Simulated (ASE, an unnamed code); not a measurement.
# Be(10-15) slab with N (117 atoms): cost and accuracy of settings, part 2 of 3

Aim: see how far forces and energy of Be(10-15) slab with N (117 atoms) move when the settings change, and what each change costs. A setting counts as converged where the r.m.s. difference of forces stays under 1 % of the r.m.s. force.

unnamed code; Kohn-Sham DFT, PBE+D4, PAW (set soft_2), plane waves.

The cell: 112 Be and 5 N. Beside vacuum, support functions can miss their usual error bounds without a warning.

So far. Step 3 (K-mesh 3×3×1): Forces differ from the reference by 30 meV/Å r.m.s., 2.8 % of their size, over a tolerance of 1 %; the energy by +2.2 meV/atom. It took 4.4 min and 10 cycles; the reference's time can't be set against it, since the two runs asked for unlike analyses. This is the tighter run, so the reference isn't converged in this setting (nor is this run shown to be).

**5. Support functions high**

The cell is solved in localised support functions.

This step: Kohn-Sham DFT, PBE+D4, PAW (set soft_2), localised support functions (high) (unnamed code).

input.yaml

```yaml
crystal:
  lattice:
    - [9.144, 0.0, 0.0]
    - [-1.143, 10.52752, 0.0]
    - [0.0, 0.0, 22.371]
  atoms:
    [... the 117 atom lines of step 2 ...]
kpoints:
  mp_grid: { grid: [2, 2, 1] }
hamiltonian:
  xc: pbe
  dispersion: d4
scf:
  occupations: { method: cold, width: 0.15 }
  eigensolver: { kind: { support_functions: { accuracy: high } } }
  mixing: { beta: 0.2 }
  max_iter: 150
output:
  forces: true
```

Command:

```bash
> dft run input.yaml --threads 4 --pin off --max-ram 8192MiB --backend cpu --events-out ev --progress --plain --runs-dir out
```

Numbers of over 12 decimals in the logs are rounded to 6 here.

Log:

```text
Warning: scf.eigensolver.kind.support_functions: disabling space-group detection — the functions' gradient is summed over unrotated k-points, so no spatial operation reduces the k-mesh or symmetrises the density; time reversal is kept, so that k and −k are solved as one point where they differ and the mesh holds both, and exact exchange and, on two spinor components, a DFT+U term hold to it where the run has them: [...]
settings of this run that can trade accuracy for cost: scf.eigensolver.kind.support_functions [...]
[...]
Crystal: 117 atoms, lattice volume = 2153.514 Å³
Basis set: ecut = 420 eV, 42089 PW (Γ), exchange–correlation on 144×180×360 points (8 copies of the dense FFT grid, shifted against one another)
Bands: 150, of which v1, the nominal top of the filled ones, is band 125 counted from 1 (124 counted from 0)
Symmetry: 1 space group operations
k-points: 4
[...]
SCF iter   1: F=—  HF=-12263.372278 eV  |F-HF|=—  |Δ(HF+E_count)|=         —  Δρ=3.79e-2  dr2=1.59e2  ethr=1.00e-1
[...]
SCF iter  22: F=—  HF=-12289.402125 eV  |F-HF|=—  |Δ(HF+E_count)|=   3.04e-5  S|Δr|=    0.00e0  Δρ=7.80e-8  dr2=2.33e-10  ethr=1.00e-12  κ⁻¹=4.8e-6(r=7)
SCF iter  23: F=-12289.402153 eV  HF=-12289.402153 eV  |F-HF|=5.28e-10  |Δ(HF+E_count)|=   2.79e-5  S|Δr|=    0.00e0  Δρ=6.08e-8  dr2=1.34e-10  ethr=1.00e-12
SCF 1 converged in 23 iterations: F = -12289.403068 eV  dr2 = 1.34e-10
[...]
SCF converged after 23 iterations
[...]
Free energy (F): -12289.403068 eV
[...]
Internal energy: -12289.389035 eV  (E = F + TS)
E sigma→0 (E₀):  -12289.398390 eV
Entropy (-TS):   -0.014032 eV (-0.120 meV/atom)
Fermi energy:    0.502392 eV
[...]
Σ components = -12289.403068   (vs F -12289.403068, Δ=0.00e0)
--- Forces (eV/Å), atoms counted from 1 ---
  atom   1  Be     0.01501533    -0.83576990     0.55263118
  atom   2  Be     0.01252225    -0.10558970     0.62267929
  atom   3  Be     0.01834778    -0.14878466    -0.03685947
  atom   4  Be     0.01711888     0.14272994    -0.30010562
[...]
atom 117  N      0.11847465     1.09167369    -1.57495155
  max |Σ_I F_I| component: 1.85e-4 eV/Å
--- Band table (eV) ---
[...]
guard bands above this table: 18 of the run's 150 bands (output.publish_guard_bands: true publishes all)
[...]
```

Elapsed: 9.3 min, on 4 threads of Arm Neoverse V2, shared host; peak memory 6.8 GiB; 37 min of CPU time.

The program notes that the band table was not solved further than the SCF left it and it switched symmetry off.

Keys that differ from the reference: support_functions.accuracy = "high", scf.max_iter = 150 and scf.mixing.beta = 0.2.

Forces differ from the reference by 0.15 meV/Å r.m.s., 0.015 % of their size, well within a tolerance of 1 %; the energy by -0.44 meV/atom. It took 9.3 min and 23 cycles; the reference's time can't be set against it, since the two runs asked for unlike analyses.

**6. Γ point alone**

Dropping to Γ tests how far the cell itself samples the zone.

This step: Kohn-Sham DFT, PBE+D4, PAW (set soft_2), plane waves (unnamed code).

input.yaml, the sections that differ from step 5:

```yaml
kpoints:
  mp_grid: { grid: [1, 1, 1] }
scf:
  occupations: { method: cold, width: 0.15 }
output:
  forces: true
  populations: intrinsic
  dos:
    method: { smearing: { sigma: 0.15 } }
    de: 0.1
    projected:
      site_lists: { Be: [Be], "N": ["N"], N_adsorbates: [112, 113, 114, 115, 116] }
  eigenvalues: true
# crystal, hamiltonian: as in step 5
```

Log:

```text
[...]
Crystal: 117 atoms, lattice volume = 2153.514 Å³
Basis set: ecut = 420 eV, 42089 PW (Γ), exchange–correlation on 128×144×300 points (8 copies of the dense FFT grid, shifted against one another)
Bands: 242, of which v1, the nominal top of the filled ones, is band 125 counted from 1 (124 counted from 0)
Symmetry: 1 space group operations
[...]
k-points: 1
[...]
SCF iter   1: F=—  HF=-12289.399169 eV  |F-HF|=—  |Δ(HF+E_count)|=         —  Δρ=6.75e-3  dr2=7.93e0  ethr=1.77e-3  ⟨swp⟩=10.0  Hψ=1939  notcnv=0  defer=50
[...]
SCF iter  10: F=-12288.887920 eV  HF=-12288.887920 eV  |F-HF|=1.00e-7  |Δ(HF+E_count)|=   4.33e-7  S|Δr|=    0.00e0  Δρ=1.15e-6  dr2=7.19e-8  ethr=4.02e-11  ⟨swp⟩=33.0  Hψ=2178  notcnv=0
SCF 1 converged in 10 iterations: F = -12288.887920 eV  dr2 = 7.19e-8
[...]
SCF converged after 10 iterations
[...]
Free energy (F): -12288.887920 eV
[...]
Internal energy: -12288.874556 eV  (E = F + TS)
E sigma→0 (E₀):  -12288.883465 eV
Entropy (-TS):   -0.013364 eV (-0.114 meV/atom)
Fermi energy:    0.560562 eV
[...]
--- Forces (eV/Å), atoms counted from 1 ---
  atom   1  Be     0.05380082    -0.83585527     0.64645157
  atom   2  Be    -0.06164206    -0.12642531     0.55989240
  atom   3  Be    -0.00783815    -0.00327800    -0.35573674
  atom   4  Be     0.01276861     0.23496719    -0.47818251
  atom   5  Be     0.41254645    -0.20146044     0.16458106
  atom   6  Be     0.33058538     0.08209340    -0.21129577
  atom   7  Be    -0.02670328     0.01356317    -0.60520945
  atom   8  Be    -0.20678993    -0.08870268    -0.06549402
  atom   9  Be     0.03180655     0.38246061     0.22611895
  atom  10  Be    -0.44954332    -0.05965336    -0.76923190
  atom  11  Be     0.06009755     0.03863416    -0.03138333
  atom  12  Be    -0.28113713     0.22770500    -0.19651208
  atom  13  Be     0.01121436     0.74527394     0.37685131
  atom  14  Be     0.45043285     0.06279956     0.35471623
[...]
atom 116  N      0.04703175    -7.37822168    10.79868248
  atom 117  N      0.28116590     0.69165093    -1.13292251
  max |Σ_I F_I| component: 1.30e-4 eV/Å
--- Band table (eV) ---
[...]
--- intrinsic populations: 117 sites ---
  site symbol       q [e]
     0     Be      1.8867
     1     Be      1.8536
     2     Be      1.9007
[...]
116      N      7.9137
  spilling = -0.000000 (of n_electrons = 249.000000)
```

It took 23 s on 4 threads; peak memory 1.9 GiB.

Forces differ from the reference by 115 meV/Å r.m.s., 11 % of their size, far over a tolerance of 1 %; the energy by +4.0 meV/atom. The setting is coarser than the default on purpose.

**7. Functional revPBE+D4**

This functional strengthens the gradient correction of exchange, which tends to weaken binding against PBE. Besides, the parameters of the dispersion term change with the functional.

This step: Kohn-Sham DFT, revPBE+D4, PAW (set soft_2), plane waves (unnamed code).

Edit input.yaml of step 6 so:

```diff
@@ -8,5 +8,5 @@
 kpoints:
-  mp_grid: { grid: [1, 1, 1] }
+  mp_grid: { grid: [2, 2, 1] }
 hamiltonian:
-  xc: pbe
+  xc: revpbe
   dispersion: d4
@@ -16,3 +16,3 @@
   forces: true
-  populations: intrinsic
+  populations: true
   dos:
```

Log:

```text
[...]
Crystal: 117 atoms, lattice volume = 2153.514 Å³
Basis set: ecut = 420 eV, 42089 PW (Γ), exchange–correlation on 128×144×300 points (8 copies of the dense FFT grid, shifted against one another)
Bands: 242, of which v1, the nominal top of the filled ones, is band 125 counted from 1 (124 counted from 0)
Symmetry: 1 space group operations
[...]
k-points: 4
[...]
SCF iter   1: F=—  HF=-12384.624238 eV  |F-HF|=—  |Δ(HF+E_count)|=         —  Δρ=6.01e-3  dr2=1.35e1  ethr=1.77e-3  ⟨swp⟩=10.2  Hψ=7823  notcnv=0  defer=209
[...]
SCF iter   9: F=—  HF=-12384.129359 eV  |F-HF|=—  |Δ(HF+E_count)|=   1.10e-6  S|Δr|=    0.00e0  Δρ=1.48e-6  dr2=1.04e-7  ethr=2.88e-10  ⟨swp⟩=2.0  Hψ=1036  notcnv=0  defer=224
SCF iter  10: F=-12384.129359 eV  HF=-12384.129359 eV  |F-HF|=3.71e-8  |Δ(HF+E_count)|=   3.63e-7  S|Δr|=    0.00e0  Δρ=6.01e-7  dr2=1.90e-8  ethr=4.02e-11  ⟨swp⟩=28.2  Hψ=8630  notcnv=0
SCF 1 converged in 10 iterations: F = -12384.129359 eV  dr2 = 1.90e-8
[...]
SCF converged after 10 iterations
[...]
Free energy (F): -12384.129359 eV
[...]
Internal energy: -12384.115449 eV  (E = F + TS)
E sigma→0 (E₀):  -12384.124723 eV
Entropy (-TS):   -0.013910 eV (-0.119 meV/atom)
Fermi energy:    0.589831 eV
[...]
Σ components = -12384.129359   (vs F -12384.129359, Δ=0.00e0)
--- Forces (eV/Å), atoms counted from 1 ---
  atom   1  Be     0.01394586    -0.81866185     0.49345979
  atom   2  Be     0.01164491    -0.08976519     0.56806101
  atom   3  Be     0.02109345    -0.16704786    -0.06310877
  atom   4  Be     0.01620071     0.13324208    -0.31321787
[...]
atom 117  N      0.12822581     1.02348388    -1.50908348
  max |Σ_I F_I| component: 1.36e-5 eV/Å
--- Band table (eV) ---
[...]
--- Löwdin populations: 117 sites ---
  site symbol       q [e]
     0     Be      1.2051
     1     Be      1.2007
     2     Be      1.2284
[...]
116      N      6.6280
  spilling = 0.311344 (of n_electrons = 249.000000)
```

Run time: 2 min. Hardware: 4 threads; peak memory 5.5 GiB.

Forces differ from the reference by 27 meV/Å r.m.s., 2.5 % of their size.

**8. Functional RPBE+D4**

This functional strengthens the gradient correction of exchange, which tends to weaken binding against PBE. Besides, the parameters of the dispersion term change with the functional.

This step: Kohn-Sham DFT, RPBE+D4, PAW (set soft_2), plane waves (unnamed code).

Edit input.yaml of step 7 so:

```diff
@@ -10,3 +10,3 @@
 hamiltonian:
-  xc: revpbe
+  xc: rpbe
   dispersion: d4
@@ -18,3 +18,3 @@
   dos:
-    method: { smearing: { sigma: 0.15 } }
+    method: { smearing: { sigma: 0.1 } }
     de: 0.1
```

Log:

```text
[...]
Crystal: 117 atoms, lattice volume = 2153.514 Å³
Basis set: ecut = 420 eV, 42089 PW (Γ), exchange–correlation on 128×144×300 points (8 copies of the dense FFT grid, shifted against one another)
Bands: 242, of which v1, the nominal top of the filled ones, is band 125 counted from 1 (124 counted from 0)
Symmetry: 1 space group operations
[...]
k-points: 4
[...]
SCF iter   1: F=—  HF=-12416.370421 eV  |F-HF|=—  |Δ(HF+E_count)|=         —  Δρ=5.96e-3  dr2=1.32e1  ethr=1.77e-3  ⟨swp⟩=10.2  Hψ=7808  notcnv=0  defer=204
[...]
SCF iter   8: F=—  HF=-12415.872381 eV  |F-HF|=—  |Δ(HF+E_count)|=   2.34e-6  S|Δr|=    0.00e0  Δρ=3.71e-6  dr2=7.43e-7  ethr=1.62e-9  ⟨swp⟩=2.8  Hψ=1378  notcnv=0  defer=260
SCF iter   9: F=-12415.872382 eV  HF=-12415.872382 eV  |F-HF|=2.82e-7  |Δ(HF+E_count)|=   8.71e-7  S|Δr|=    0.00e0  Δρ=1.42e-6  dr2=9.49e-8  ethr=4.02e-11  ⟨swp⟩=27.8  Hψ=9041  notcnv=0
SCF 1 converged in 9 iterations: F = -12415.872382 eV  dr2 = 9.49e-8
[...]
SCF converged after 9 iterations
[...]
Free energy (F): -12415.872382 eV
[...]
Internal energy: -12415.858370 eV  (E = F + TS)
E sigma→0 (E₀):  -12415.867711 eV
Entropy (-TS):   -0.014011 eV (-0.120 meV/atom)
Fermi energy:    0.596571 eV
[...]
Σ components = -12415.872382   (vs F -12415.872382, Δ=0.00e0)
--- Forces (eV/Å), atoms counted from 1 ---
  atom   1  Be     0.01287136    -0.81675226     0.48635153
  atom   2  Be     0.01218159    -0.08626096     0.56224046
  atom   3  Be     0.02174672    -0.16706861    -0.06403184
  atom   4  Be     0.01535446     0.13000019    -0.31776326
[...]
atom 117  N      0.12668623     1.00733453    -1.48209014
  max |Σ_I F_I| component: 5.79e-5 eV/Å
--- Band table (eV) ---
[...]
--- Löwdin populations: 117 sites ---
  site symbol       q [e]
     0     Be      1.2056
     1     Be      1.2014
     2     Be      1.2287
[...]
116      N      6.6279
  spilling = 0.311158 (of n_electrons = 249.000000)
```

Elapsed: 2 min, on 4 threads; peak memory 5.5 GiB.

Forces differ from the reference by 34 meV/Å r.m.s., 3.2 % of their size.

**9. Cutoff 500 eV**

A higher cutoff tests whether the basis of the reference is converged. It goes from 420 to 500 eV.

This step: Kohn-Sham DFT, PBE+D4, PAW (set soft_2), plane waves (unnamed code).

Edit input.yaml of step 8 so:

```diff
@@ -10,3 +10,3 @@
 hamiltonian:
-  xc: rpbe
+  xc: pbe
   dispersion: d4
@@ -23 +23,3 @@
   eigenvalues: true
+basis:
+  ecutwfc: "500 eV"
```

Log:

```text
[...]
Crystal: 117 atoms, lattice volume = 2153.514 Å³
Basis set: ecut = 500 eV, 54729 PW (Γ), exchange–correlation on 144×160×360 points (8 copies of the dense FFT grid, shifted against one another)
Bands: 242, of which v1, the nominal top of the filled ones, is band 125 counted from 1 (124 counted from 0)
Symmetry: 1 space group operations
[...]
k-points: 4
[...]
SCF iter   1: F=—  HF=-12289.909450 eV  |F-HF|=—  |Δ(HF+E_count)|=         —  Δρ=5.95e-3  dr2=1.37e1  ethr=1.77e-3  ⟨swp⟩=10.0  Hψ=7703  notcnv=0  defer=217
[...]
SCF iter   8: F=—  HF=-12289.395247 eV  |F-HF|=—  |Δ(HF+E_count)|=   1.82e-6  S|Δr|=    0.00e0  Δρ=3.38e-6  dr2=5.80e-7  ethr=1.48e-9  ⟨swp⟩=2.0  Hψ=946  notcnv=0  defer=218
SCF iter   9: F=-12289.395248 eV  HF=-12289.395248 eV  |F-HF|=1.58e-7  |Δ(HF+E_count)|=   3.77e-7  S|Δr|=    0.00e0  Δρ=1.40e-6  dr2=9.34e-8  ethr=4.02e-11  ⟨swp⟩=29.8  Hψ=9203  notcnv=0
SCF 1 converged in 9 iterations: F = -12289.395248 eV  dr2 = 9.34e-8
[...]
SCF converged after 9 iterations
[...]
Free energy (F): -12289.395248 eV
[...]
Internal energy: -12289.381189 eV  (E = F + TS)
E sigma→0 (E₀):  -12289.390562 eV
Entropy (-TS):   -0.014059 eV (-0.120 meV/atom)
Fermi energy:    0.502390 eV
[...]
Σ components = -12289.395248   (vs F -12289.395248, Δ=0.00e0)
--- Forces (eV/Å), atoms counted from 1 ---
  atom   1  Be     0.01495232    -0.83574097     0.55252001
  atom   2  Be     0.01263550    -0.10554731     0.62259160
  atom   3  Be     0.01835200    -0.14880252    -0.03690724
  atom   4  Be     0.01713853     0.14270150    -0.30017371
[...]
atom 117  N      0.11818794     1.09105050    -1.57477730
  max |Σ_I F_I| component: 9.20e-5 eV/Å
--- Band table (eV) ---
[...]
--- Löwdin populations: 117 sites ---
  site symbol       q [e]
     0     Be      1.2025
     1     Be      1.1976
     2     Be      1.2264
[...]
116      N      6.6240
  spilling = 0.312422 (of n_electrons = 249.000000)
```

Wall time 2.6 min (4 threads); peak memory 5.7 GiB.

Forces differ from the reference by 0.13 meV/Å r.m.s., 0.013 % of their size, well within a tolerance of 1 %; the energy by -0.38 meV/atom.

(Part 2 of 3 ends here.)

[Logs are printed without paths, hosts, clocks, repeated set-up lines and the standing remarks that a program may print on its own settings, such as how far it seeks lower states.]

[Hosts, paths, dates, database ids (printed as entryN), source tags and the programs' standing remarks are cut or masked in the printed files.]
